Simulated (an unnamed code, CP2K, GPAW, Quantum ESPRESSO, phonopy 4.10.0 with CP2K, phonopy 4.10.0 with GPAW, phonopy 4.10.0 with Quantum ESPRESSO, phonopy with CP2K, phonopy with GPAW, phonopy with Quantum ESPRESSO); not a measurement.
# Si3Rh (Pm-3m): zone-centre modes from displaced atoms

Aim: the zone-centre modes of Si3Rh (Pm-3m) from the forces on displaced atoms, in more than one program.

Calculated with Quantum ESPRESSO 7.5; DFT LDA, plane waves, GBRV ultrasoft pseudopotentials (first level).

The structure was built from a prototype and need not be the compound's stable phase.

## (1) The starting structure

Symmetry: Pm-3m, No. 221, cubic system. The conventional cell has a = 3.838 Å, b = 3.838 Å, c = 3.838 Å, α = 90.00°, β = 90.00°, γ = 90.00°. Nearest to Rh lie 12 Si at 2.71 Å. Si has 4 Rh at 2.71 Å and 8 Si at 2.71 Å nearest. Farther neighbours are not listed.

## (2) A probe with smearing

A cheap run with smearing and empty bands tells whether the crystal has a gap, which sets the smearing width and the k meshes later on.

This step: DFT PBEsol, scalar-relativistic, plane waves, PAW; PAW set soft_1 (unnamed code).

Input file input.yaml:

```yaml
crystal:
  lattice:
    - [3.83821097, 0.0, 0.0]
    - [0.0, 3.83821097, 0.0]
    - [0.0, 0.0, 3.83821097]
  atoms:
    - { symbol: Rh, position: [0.0, 0.0, 0.0] }
    - { symbol: Si, position: [0.0, 0.5, 0.5] }
    - { symbol: Si, position: [0.5, 0.0, 0.5] }
    - { symbol: Si, position: [0.5, 0.5, 0.0] }
kpoints:
  mp_grid: { grid: [6, 6, 6] }
hamiltonian:
  xc: pbesol
  pseudopotentials: { kind: paw, paw: { folder: soft_1 }, xc_functional: pbe }
scf:
  occupations: { method: gaussian, width: 0.1 }
output:
  forces: true
  stress: true
  eigenvalues: true
```

The run is started by

```sh
$ dft run input.yaml --threads 4 --pin off --max-ram 9216MiB --backend cpu --events-out ev --progress --plain --runs-dir out
```

Then come: the level's own cell, Quantum ESPRESSO LDA; forces on displaced atoms, Quantum ESPRESSO LDA (own cell); from forces to phonons, Quantum ESPRESSO LDA (own cell); relaxing the cell, GPAW LDA; displaced cells, GPAW LDA (own cell); from forces to phonons, GPAW LDA (own cell); side by side: Quantum ESPRESSO LDA GBRV ultrasoft 40 (own cell) and GPAW LDA 500 (own cell); the level's own cell, CP2K PBEsol DZVP-MOLOPT-SR-GTH; displaced cells, CP2K PBEsol DZVP-MOLOPT-SR-GTH (own cell); force constants by phonopy, CP2K PBEsol DZVP-MOLOPT-SR-GTH (own cell); the two compared: Quantum ESPRESSO LDA GBRV ultrasoft 40 (own cell) and CP2K PBEsol DZVP-MOLOPT-SR-GTH 800 (own cell); forces on displaced atoms, GPAW LDA szp(dzp); all levels side by side. Settings of the main run: X LDA, P GBRV ultrasoft, cutoff 40 Ry, smearing width 0.00735 Ry, 12×12×12 k-mesh, own relaxed cell on, 1×1×1 supercell, displacement 0.02 Å, n displaced cells 2.

Q: Predict the highest and lowest optical mode, Quantum ESPRESSO LDA GBRV ultrasoft 40 (own cell); and highest optical zone-centre mode (first level).

With Quantum ESPRESSO LDA the optical modes of Si3Rh at the zone centre run from 150i to 275 cm⁻¹, so the structure is a saddle point at this level. Each in its own relaxed cell, CP2K PBEsol DZVP-MOLOPT-SR-GTH 800 misses Quantum ESPRESSO LDA GBRV ultrasoft 40 by 1.5 %, and GPAW LDA 500, the farthest, misses it by 2.1 % of its highest frequency (root mean square). GPAW LDA 500 (own cell) and CP2K PBEsol DZVP-MOLOPT-SR-GTH 800 (own cell) stand 0.97 % apart by the same measure, nearer to each other than either is to the first.

- highest and lowest optical mode, Quantum ESPRESSO LDA GBRV ultrasoft 40 (own cell): 275 and -150 cm⁻¹
- highest and lowest optical mode, GPAW LDA 500 (own cell): 271 and -150 cm⁻¹
- highest and lowest optical mode, CP2K PBEsol DZVP-MOLOPT-SR-GTH 800 (own cell): 274 and -148 cm⁻¹
- highest optical zone-centre mode (no LO-TO term) (first level): 275 cm⁻¹

The cell of CP2K PBEsol DZVP-MOLOPT-SR-GTH 800 differs by 3.2 % in volume, so its closeness in frequency holds a cancellation. Imaginary modes count as negative numbers here; near zero a small change of the force constants moves a frequency far, so these shares overstate differences in soft modes and another measure could rank the levels otherwise. No phonons were obtained from GPAW LDA szp(dzp). Every level has imaginary modes at the zone centre, so this structure is a saddle point. These are harmonic frequencies at zero temperature: anharmonic shifts and linewidths and thermal expansion are left out. In a metal the frequencies hang on the k mesh and the smearing, most of all near Kohn anomalies. The runs are without spin polarisation, although the cell has an odd electron count or an open d or f shell, so a magnetic state was not tested. The unnamed code's run uses PAW files made for PBE under another functional. The structure is a hypothetical one, built on a prototype. The electrons are smeared by 0.0999611 and 0.1 eV in the forces, which acts like an electron temperature; in a metal or semimetal, modes can move by several per cent with it and with the k mesh.

Wall times in the study that this comes from, which may hold more runs than are used here (Si3Rh, 4 atoms), on shared hosts:

| program | run | level | k-mesh | cutoff | basis | supercell | hardware | wall time |
| --- | --- | --- | --- | --- | --- | --- | --- | --- |
| unnamed code | SCF | PBEsol | 6×6×6 | 420 eV | – | – | 4 threads of Arm Neoverse V2 | 0.5 s |

[Host names and launcher messages were left out of these logs when they were recorded.]

[Logs are printed without paths, hosts, clocks, repeated set-up lines and the standing remarks that a program may print on its own settings, such as how far it seeks lower states.]

[Hosts, paths, dates, database ids (printed as entryN), source tags and the programs' standing remarks are cut or masked in the printed files.]
